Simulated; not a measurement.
# antimonene monolayer: dipole of the cell against applied field, fitted and tested on a withheld row

System: antimonene monolayer, 2 Sb in the cell. Cell as run: a = 4.067, b = 4.067, c = 19.651 Å, angles 90.0, 90.0, 120.0°, 2 atoms. From the study “Antimonene monolayer in a perpendicular field”.

Method: plane-wave DFT, PBE-D3(BJ), built-in PAW; response to a field along the normal, atoms held. Semilocal functionals give gaps that are too small, and excitons are not included. The field series itself is without spin-orbit coupling.

Computed values, one withheld:

| applied field (V/Å) | dipole of the cell (e·Å) |
| --- | --- |
| -0.25 | ? |
| -0.03 | -0.0108 |
| 0 | 0.0000 |
| 0.03 | 0.0108 |
| 0.15 | 0.0541 |
| 0.25 | 0.0902 |

Q: Fit the rows given and predict the dipole of the cell at applied field = -0.25 V/Å.

**Law.** In a weak field the induced dipole is proportional to the field, so the points should lie on a straight line whose intercept is the permanent dipole. In symbols, p = c0 + c1 F, with dipole of the cell in e·Å.

**Fit.** Least squares on 5 rows: the means are 0.08 for F and 0.02886 for the value; the sums about the means are Sxx = 0.0548 and Sxy = 0.019769. So c1 = Sxy/Sxx = 0.360748 and c0 = 0.02886 − c1 × 0.08 = 1.4599e-7.

| applied field (V/Å) | computed | fit | computed − fit |
| --- | --- | --- | --- |
| -0.03 | -0.0108 | -0.01082 | 0.00002 |
| 0 | 0.0000 | 0.00000 | 0.00000 |
| 0.03 | 0.0108 | 0.01082 | -0.00002 |
| 0.15 | 0.0541 | 0.05411 | -0.00001 |
| 0.25 | 0.0902 | 0.09019 | 0.00001 |

The slope, 0.361 e Å²/V, is the response of the cell; times 14.40 eV Å it is a polarisability volume α of 5.19 Å³. Over the cell's area of 14.32 Å², 4πα/A = 4.56 Å, which in a slab model is d (1 − 1/ε).

**Prediction.** At applied field = -0.25 V/Å the law predicts -0.09019 e·Å. The computed value is -0.0902 e·Å, within one unit of its last digit of the prediction. The row lies beyond the fitted rows, so this is an extrapolation. The miss is of the size of the rounding of the printed values.

Measured cost of this study's runs, whether or not they are used above (PBE-D3(BJ), Sb, 2 atoms, k-mesh 12×12×1, cutoff 420 eV), all on 2 threads of Arm Neoverse N1, shared host:

| run | runs | wall time |
| --- | --- | --- |
| SCF, bands and DOS | 2 | 28 to 29 s each |
| SCF and bands | 4 | 18 to 19 s each |

[Hosts, paths, dates, database ids (printed as entryN), source tags and the programs' standing remarks are cut or masked in the printed files.]

[Maps of the electrostatic potential energy from the program leave out the sawtooth potential of an applied field or a dipole correction, so their vacuum need not be flat; planar profiles and work functions include it.]
